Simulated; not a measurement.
# Pd(100) / 3 layers LiH / Pd(100): current against voltage, part 2 of 2

Wanted: I(V), the biased transmission and the potential profile of Pd(100) / 3 layers LiH / Pd(100).

unnamed code; plane-wave DFT, PBE+D3(BJ), PAW files; relaxation of a short slab with its lowest layers held; PAW set soft_1 (the session's first sound run).

So far. Step 2 (Relaxing the junction's middle): The largest force component on a free atom ends at 0.017 eV/Å, under the tolerance of 0.03, after 7 steps.

**3. The bias sweep**

Bulk layers are now laid under and over the relaxed middle, so that the leads repeat exactly. The density is solved on a 7×7 mesh with one point along the slab's normal, since vacuum closes the cell; the transmission takes a finer 20×20 mesh, because tunnelling weighs small parts of the zone. The current is taken at 300 K, and the energy step of 0.036 eV resolves that Fermi function; the density is filled with the wider smearing of 0.1 eV, which the coarser mesh needs. The outer part of each lead acts as a reservoir.

This step: plane-wave DFT, PBE, PAW files; density and current solved under bias between two reservoirs (Landauer), middle relaxed in a short slab, bulk layers laid on; PAW set soft_1.

System of this step: Pd(100) / 3 layers LiH / Pd(100). The cell holds 31 atoms: 25 Pd, 3 H and 3 Li. Its edges and angles: a = 2.751 Å, b = 2.751 Å, c = 66.192 Å, α = 90.0°, β = 90.0°, γ = 90.0°. It derives from LiH and Pd. Regions: left lead, 13 atoms (13 Pd); barrier, 6 atoms (3 H and 3 Li); right lead, 12 atoms (12 Pd). Vacuum lies along c.

input.yaml

```yaml
crystal:
  lattice:
    - [2.7505039575, 0.0, 0.0]
    - [0.0, 2.7505039575, 0.0]
    - [0.0, 0.0, 66.1923857464]
  atoms:
    - { symbol: Pd, position: [0.0, 0.0, 0.1057523448] }
    - { symbol: Pd, position: [0.5, 0.5, 0.1351348784] }
    - { symbol: Pd, position: [0.0, 0.0, 0.164517412] }
    - { symbol: Pd, position: [0.5, 0.5, 0.1938999457] }
    - { symbol: Pd, position: [0.0, 0.0, 0.2232824793] }
    - { symbol: Pd, position: [0.5, 0.5, 0.2526650129] }
    - { symbol: Pd, position: [0.0, 0.0, 0.2820475465] }
    - { symbol: Pd, position: [0.5, 0.5, 0.3114300802] }
    - { symbol: Pd, position: [0.0, 0.0, 0.3408126138] }
    - { symbol: Pd, position: [0.5, 0.5, 0.3701951474] }
    - { symbol: Pd, position: [0.0, 0.0, 0.3995776811] }
    - { symbol: Pd, position: [0.5, 0.5, 0.4292307185] }
    - { symbol: Pd, position: [0.0, 0.0, 0.4594796972] }
    - { symbol: H, position: [0.0, 0.0, 0.4853921528] }
    - { symbol: Li, position: [0.5, 0.5, 0.485099626] }
    - { symbol: H, position: [0.5, 0.5, 0.5148494489] }
    - { symbol: Li, position: [0.0, 0.0, 0.5148458517] }
    - { symbol: H, position: [0.0, 0.0, 0.5442715135] }
    - { symbol: Li, position: [0.5, 0.5, 0.5445803837] }
    - { symbol: Pd, position: [0.0, 0.0, 0.570170149] }
    - { symbol: Pd, position: [0.5, 0.5, 0.6004223189] }
    - { symbol: Pd, position: [0.0, 0.0, 0.6298048526] }
    - { symbol: Pd, position: [0.5, 0.5, 0.6591873862] }
    - { symbol: Pd, position: [0.0, 0.0, 0.6885699198] }
    - { symbol: Pd, position: [0.5, 0.5, 0.7179524535] }
    - { symbol: Pd, position: [0.0, 0.0, 0.7473349871] }
    - { symbol: Pd, position: [0.5, 0.5, 0.7767175207] }
    - { symbol: Pd, position: [0.0, 0.0, 0.8061000543] }
    - { symbol: Pd, position: [0.5, 0.5, 0.835482588] }
    - { symbol: Pd, position: [0.0, 0.0, 0.8648651216] }
    - { symbol: Pd, position: [0.5, 0.5, 0.8942476552] }
kpoints:
  mp_grid: { grid: [7, 7, 1] }
hamiltonian:
  xc: pbe
  pseudopotentials: { kind: paw, paw: { folder: soft_1 } }
scf:
  occupations: { method: fermi_dirac, width: 0.1 }
  max_iter: 80
output:
  current_voltage:
    leads: [[4, 6], [25, 27]]
    bias: [0.25, 0.5, 1.0]
    kmesh: [20, 20]
    de: 0.036
    electrode_ends: [12, 19]
  write_potential: true
  write_density: true
  volumetric_format: npy
  elf: true
```

The run is started by

```
dft run input.yaml --threads 4 --pin off --max-ram 15360MiB --backend cpu --events-out ev --progress --plain --runs-dir out
```

Numbers of over 12 decimals in the logs are rounded to 6 here.

Log:

```text
[...]
Crystal: 31 atoms, lattice volume = 500.763 Å³
Basis set: ecut = 420 eV, 9977 PW (Γ)
Bands: 278, of which v1, the nominal top of the filled ones, is band 231 counted from 1 (230 counted from 0)
Symmetry: 8 space group operations
[...]
k-points: 10 of 49
[...]
SCF iter   1: F=—  HF=-175029.282285 eV  |F-HF|=—  |Δ(HF+E_count)|=         —  Δρ=1.69e-1  dr2=2.96e3  ethr=3.10e-3  ⟨swp⟩=6.5  Hψ=10923  notcnv=0  defer=86
[...]
SCF iter  15: F=-174986.048494 eV  HF=-174986.048494 eV  |F-HF|=1.35e-8  |Δ(HF+E_count)|=   4.31e-9  Δρ=9.78e-7  dr2=1.57e-8  ethr=2.16e-11  ⟨swp⟩=13.3  Hψ=9878  notcnv=0
SCF 1 converged in 15 iterations: F = -174986.048494 eV  dr2 = 1.57e-8
[...]
bias +0 V, iteration  1: dr2 3.83e-1 eV, mean Fermi level 13.8714 eV
bias +0 V, iteration  2: dr2 1.62e-2 eV, mean Fermi level 13.8659 eV
bias +0 V, iteration  3: dr2 7.08e-3 eV, mean Fermi level 13.8737 eV
bias +0 V, iteration  4: dr2 9.40e-4 eV, mean Fermi level 13.8698 eV
bias +0 V, iteration  5: dr2 1.61e-4 eV, mean Fermi level 13.8712 eV
bias +0 V, iteration  6: dr2 1.99e-5 eV, mean Fermi level 13.8711 eV
bias +0 V, iteration  7: dr2 4.86e-6 eV, mean Fermi level 13.8711 eV
bias +0 V, iteration  8: dr2 1.15e-6 eV, mean Fermi level 13.8710 eV
bias +0 V, iteration  9: dr2 2.59e-7 eV, mean Fermi level 13.8710 eV
bias +0 V, iteration 10: dr2 3.24e-8 eV, mean Fermi level 13.8710 eV
bias +0.25 V, iteration  1: dr2 8.18e2 eV, mean Fermi level 13.8830 eV
bias +0.25 V, iteration  2: dr2 1.42e2 eV, mean Fermi level 13.8674 eV
bias +0.25 V, iteration  3: dr2 2.83e-1 eV, mean Fermi level 13.8687 eV
bias +0.25 V, iteration  4: dr2 1.00e-2 eV, mean Fermi level 13.8671 eV
bias +0.25 V, iteration  5: dr2 1.74e-3 eV, mean Fermi level 13.8673 eV
bias +0.25 V, iteration  6: dr2 4.96e-5 eV, mean Fermi level 13.8672 eV
bias +0.25 V, iteration  7: dr2 1.24e-4 eV, mean Fermi level 13.8673 eV
bias +0.25 V, iteration  8: dr2 3.21e-5 eV, mean Fermi level 13.8672 eV
bias +0.25 V, iteration  9: dr2 4.14e-6 eV, mean Fermi level 13.8672 eV
bias +0.25 V, iteration 10: dr2 8.28e-7 eV, mean Fermi level 13.8672 eV
bias +0.25 V, iteration 11: dr2 1.17e-7 eV, mean Fermi level 13.8672 eV
bias +0.25 V, iteration 12: dr2 1.05e-8 eV, mean Fermi level 13.8672 eV
bias +0.5 V, iteration  1: dr2 1.16e-3 eV, mean Fermi level 13.8637 eV
bias +0.5 V, iteration  2: dr2 6.54e-4 eV, mean Fermi level 13.8634 eV
bias +0.5 V, iteration  3: dr2 3.40e-4 eV, mean Fermi level 13.8637 eV
bias +0.5 V, iteration  4: dr2 5.21e-5 eV, mean Fermi level 13.8636 eV
bias +0.5 V, iteration  5: dr2 4.19e-6 eV, mean Fermi level 13.8637 eV
bias +0.5 V, iteration  6: dr2 3.62e-6 eV, mean Fermi level 13.8636 eV
bias +0.5 V, iteration  7: dr2 1.85e-7 eV, mean Fermi level 13.8636 eV
bias +0.5 V, iteration  8: dr2 2.24e-7 eV, mean Fermi level 13.8636 eV
bias +0.5 V, iteration  9: dr2 1.92e-8 eV, mean Fermi level 13.8636 eV
bias +1 V, iteration  1: dr2 4.77e-2 eV, mean Fermi level 13.8580 eV
bias +1 V, iteration  2: dr2 1.42e-1 eV, mean Fermi level 13.8565 eV
bias +1 V, iteration  3: dr2 1.08e-1 eV, mean Fermi level 13.8567 eV
bias +1 V, iteration  4: dr2 6.98e-3 eV, mean Fermi level 13.8565 eV
bias +1 V, iteration  5: dr2 8.14e-4 eV, mean Fermi level 13.8566 eV
bias +1 V, iteration  6: dr2 9.86e-5 eV, mean Fermi level 13.8565 eV
bias +1 V, iteration  7: dr2 6.48e-5 eV, mean Fermi level 13.8566 eV
bias +1 V, iteration  8: dr2 6.97e-5 eV, mean Fermi level 13.8566 eV
bias +1 V, iteration  9: dr2 5.10e-6 eV, mean Fermi level 13.8566 eV
bias +1 V, iteration 10: dr2 1.51e-5 eV, mean Fermi level 13.8565 eV
bias +1 V, iteration 11: dr2 1.18e-5 eV, mean Fermi level 13.8565 eV
bias +1 V, iteration 12: dr2 4.59e-6 eV, mean Fermi level 13.8566 eV
bias +1 V, iteration 13: dr2 9.35e-7 eV, mean Fermi level 13.8566 eV
bias +1 V, iteration 14: dr2 1.74e-7 eV, mean Fermi level 13.8566 eV
bias +1 V, iteration 15: dr2 4.27e-8 eV, mean Fermi level 13.8566 eV
transmission: 317 of 3168 steps passed
transmission: 636 of 3168 steps passed
[...]
transmission: 3168 of 3168 steps passed
[...]
SCF converged after 15 iterations
Free energy (F): -174986.048494 eV
[...]
Internal energy: -174984.484975 eV  (E = F + TS)
E sigma→0 (E₀):  -174985.266735 eV
Entropy (-TS):   -1.563518 eV (-50.436 meV/atom)
Fermi energy:    13.865588 eV
[...]
--- Band table (eV; the first three rows and the last of 10) ---
  k-point 0: bands = [... 227 lower, 13.4613, 13.5513, 13.5831, 13.6534, 13.6534, 13.6687, 13.6845, 13.7116, ... 43 higher]
  k-point 1: bands = [... 227 lower, 13.3370, 13.3684, 13.3736, 13.3906, 13.4588, 13.5339, 13.5751, 13.6448, ... 43 higher]
  k-point 2: bands = [... 227 lower, 13.4271, 13.5283, 13.5308, 13.6101, 13.6195, 13.6370, 13.6848, 13.7524, ... 43 higher]
  k-point 9: bands = [... 227 lower, 14.2077, 14.2141, 14.2146, 14.2379, 15.8030, 16.1998, 16.2281, 16.5841, ... 43 higher]
--- Current–voltage curve ---
  leads      : [4, 6] from 7.00 to 26.45 and [25, 27] from 39.74 to 59.19 Å, reservoirs outside 19.38 and 46.82
  electrodes : end at 30.41 and 37.74 Å
  density    : 314 bands, filled at a thermal energy of 1.000e-1 eV; current at 300 K
  bias (V)   current (A)   every other point   every other energy   edges, levels   drop (V)   electrons moved   misfit (meV)   iterations
        +0      0.0000e0            0.0000e0             0.0000e0        0.0000e0     +0.000            0.00e0           44.1   10
     +0.25     2.2857e-6           2.3063e-6            2.2872e-6       1.9809e-8     +0.243           3.09e-3           44.2   12
      +0.5     4.6393e-6           4.5837e-6            4.6423e-6       2.0725e-8     +0.486           6.18e-3           44.4   9
        +1     9.1507e-6           9.1262e-6            9.1462e-6       7.6726e-9     +0.969           1.23e-2           44.9   15
  At 0 V the conductance is 1.0008e-5 S, 1.3229e14 S/m².
```

Elapsed: 27 min, on 4 threads of Arm Neoverse V1, shared host; peak memory 4 GiB; 84 min of CPU time.

This step gave:

- free energy: -174986.0485 eV
- energy at zero smearing: -174985.2667 eV
- Fermi energy: 13.87 eV
- conductance at 0 V: 1.32e14 S/m²
- conductance at 0 V per cell: 0.1292 G₀
- current at 0.25 V: 2.29e-6 A
- voltage drop at 0.25 V: 0.2432 V
- current at 0.5 V: 4.64e-6 A
- voltage drop at 0.5 V: 0.4861 V
- current at 1 V: 9.15e-6 A
- voltage drop at 1 V: 0.9694 V
- cell area: 7.565 Å²
- I/V at the lowest positive bias, per cell: 0.1180 G₀

Cell area 7.565 Å². Current through one cell, I against bias:

```
bias (V)  current through one cell, I (μA)
   0.000                                 0
   0.250                              2.29
   0.500                              4.64
   1.000                              9.15
```

Curves for up to five of the biases; the window between the two Fermi levels is ±V/2. The transmission per spin, zone mean by energy, zero at the mean Fermi level; read off at these points:

```
energy (eV)    0 V  0.25 V   0.5 V     1 V
     -0.792      -       -       -  0.0665
     -0.684      -       -       -  0.0631
     -0.576      -       -       -  0.0761
     -0.468      -       -  0.0912  0.0841
     -0.324      -   0.118   0.111  0.0932
     -0.216  0.114   0.119   0.115   0.101
     -0.180  0.122   0.119   0.113   0.115
     -0.108  0.119   0.114   0.121   0.115
     -0.072  0.156   0.116   0.114   0.122
      0.000  0.124   0.118   0.118   0.125
      0.108  0.123   0.123   0.123   0.114
      0.216  0.129   0.129   0.128   0.128
      0.324      -   0.135   0.135   0.135
      0.468      -       -   0.131   0.143
      0.576      -       -       -   0.150
      0.684      -       -       -   0.157
      0.792      -       -       -   0.164
```

The open channels of the leads at 0 V, zone mean by energy, zero at the Fermi level:

```
energy (eV)  channels left  channels right
     -0.288           2.31            2.31
     -0.252           2.26            2.28
     -0.216           2.38            2.38
     -0.180           2.47            2.47
     -0.144           2.38            2.38
     -0.108           2.07            2.11
     -0.072           1.88            1.88
     -0.036           1.63            1.63
      0.000           1.37            1.39
      0.036           1.25            1.23
      0.072           1.13            1.13
      0.108           1.08            1.07
      0.144          0.912           0.912
      0.180          0.902           0.902
      0.216          0.912           0.912
      0.252          0.723           0.723
      0.288          0.623           0.623
```

Table of Hartree potential energy less that at 0 V, planar mean by z:

```
z (Å)  0.25 V (eV)  0.5 V (eV)  1 V (eV)
    2       0.0431      0.0852     0.171
    4       0.0883       0.176     0.351
    6        0.121       0.242     0.483
    8        0.121       0.242     0.484
   10        0.121       0.241     0.483
   12        0.119       0.239     0.479
   14        0.118       0.237     0.475
   16        0.117       0.234     0.469
   18        0.116       0.233     0.464
   20        0.117       0.234     0.467
   22        0.118       0.235     0.468
   24        0.118       0.236     0.470
   26        0.118       0.235     0.466
   28        0.117       0.234     0.464
   30        0.120       0.240     0.476
   32       0.0967       0.194     0.387
   34      -8.7e-4      3.8e-4   0.00959
   36       -0.102      -0.203    -0.403
   38       -0.129      -0.258    -0.515
   40       -0.126      -0.252    -0.504
   42       -0.126      -0.252    -0.503
   44       -0.126      -0.252    -0.505
   46       -0.126      -0.251    -0.502
   48       -0.126      -0.251    -0.503
   50       -0.126      -0.251    -0.502
   52       -0.126      -0.252    -0.505
   54       -0.127      -0.254    -0.508
   56       -0.128      -0.256    -0.511
   58       -0.129      -0.257    -0.513
   60       -0.128      -0.257    -0.514
   62      -0.0974      -0.197    -0.389
   64      -0.0523      -0.106    -0.210
   66     -0.00677     -0.0149   -0.0284
```

Electrostatic potential energy in the ca plane at fractional y = 0.000, with atoms of Pd and H and Li within 0.2 Å of it. With pseudopotentials it is smooth inside the atoms' cores, unlike the true potential.

Ten even steps from '0' (-49 eV) to '9' (17 eV), each cell a mean:
```
99610048758986447997686200379999961004899998
99843369999998778999998533689999984336999999
99987799999999999999999877899999998779999999
99999999999999999999999999999999999999999999
99998899999999999999999988999999999889999999
99864579999998889999998655799999986457999999
99630158878997568998787311489999962014899999
99510037637985347985476100279999951003899998
```
Columns run along c (16.0 Å, from fractional 0.44 to 0.68 of the cell; values clipped at the 3rd and 97th percentile), rows up along a (2.8 Å). Atoms in or near the plane, at fractional coordinates: Pd at (0.46, 0.00), H at (0.49, 0.00), Li at (0.51, 0.00), H at (0.54, 0.00), Pd at (0.57, 0.00), Pd at (0.63, 0.00).

Valence density in the ca plane at fractional y = 0.000, with atoms of Pd and H and Li within 0.2 Å of it. It is the smooth field of the valence electrons, not physical close to the nuclei.

Ten steps, logarithmic in the rise over the least value, from '0' (0 e/Å³) to '9' (15 e/Å³), each cell a mean:
```
10114799741101147997434310277301343479974110
11112577531111135775322100022000122357753111
11111344311111113443111000000000011134431111
12111122111111111221100000000000000112211112
11111222211111112222100000000000000122221111
11112466421111124664211100000000111246642111
11113688731111137886333210155201233368874111
10014899841001148998435310388401353489984110
```
Columns run along c (16.0 Å, from fractional 0.36 to 0.61 of the cell), rows up along a (2.8 Å). Atoms in or near the plane, at fractional coordinates: Pd at (0.40, 0.00), Pd at (0.46, 0.00), H at (0.49, 0.00), Li at (0.51, 0.00), H at (0.54, 0.00), Pd at (0.57, 0.00).

ELF in the ca plane at fractional y = 0.000, with atoms of Pd and H and Li within 0.2 Å of it. It is the smooth field of the valence electrons, not physical close to the nuclei.

Ten even steps from '0' (0.36 × 1e-1) to '9' (9.94 × 1e-1), each cell a mean:
```
11332332799702760399952322321111133224211112
11233332588500000278842333311111123333111111
11122222344200000134422222111111112221111111
11111122111000110001112211111111111111111111
11112222222100000012222221111111111211111111
11233322477300000157632333211111123332111111
11233332799600430389952333321111133333211111
11332233899813980399962322321111143224211112
```
Columns run along c (16.0 Å, from fractional 0.44 to 0.68 of the cell), rows up along a (2.8 Å). Atoms in or near the plane, at fractional coordinates: Pd at (0.46, 0.00), H at (0.49, 0.00), Li at (0.51, 0.00), H at (0.54, 0.00), Pd at (0.57, 0.00), Pd at (0.63, 0.00).

The biased cycles converged, and the potential of a lead differs from one period to the next by at most 45 meV, within some hundredths of an eV as wanted.

By hand: at 1 V the transmission averages 0.118 per spin between −V/2 and V/2, so I ≈ G0 T V = 7.748×10⁻⁵ S × 0.118 × 1 V = 9.2e-6 A, against 9.2e-6 A from the program's sum.

**4. Differences of the sweep**

This step: plane-wave DFT, PBE, PAW files; density and current solved under bias between two reservoirs (Landauer), differences of the sweep; PAW set soft_1.

Table of dI/dV by differences by bias:

```
bias (V)  dI/dV by differences (G0 a cell)
   0.125                             0.118
   0.375                             0.122
   0.750                             0.116
```

**5. Results**

```
conductance at 0 V        : 1.3e14 S/m²
current density at 0.25 V : 3.02e13 A/m²
current density at 0.5 V  : 6.13e13 A/m²
current density at 1 V    : 1.21e14 A/m²
voltage drop at 1 V       : 0.969 V
```

**Reading.** The junction passes 1.2e14 A/m² at 1 V and has a conductance of 1.3e14 S/m² at 0 V. With 0.13 G0 per surface cell the junction lies between tunnelling and contact. 96.9 % of the bias falls between the cuts in the two leads at 1 V, the rest at the reservoirs. I/V changes by a factor of 1.0 from 0.25 to 1 V: the curve is close to ohmic. On every other k-point the current differs by up to 1.2 % (at 0.5 V), a sign, though no proof, that the mesh serves. So thin a layer is no tunnel barrier yet. The LiH is strained by -4.7 % in plane.

[Logs are printed without paths, hosts, clocks, repeated set-up lines and the standing remarks that a program may print on its own settings, such as how far it seeks lower states.]

[Hosts, paths, dates, database ids (printed as entryN), source tags and the programs' standing remarks are cut or masked in the printed files.]
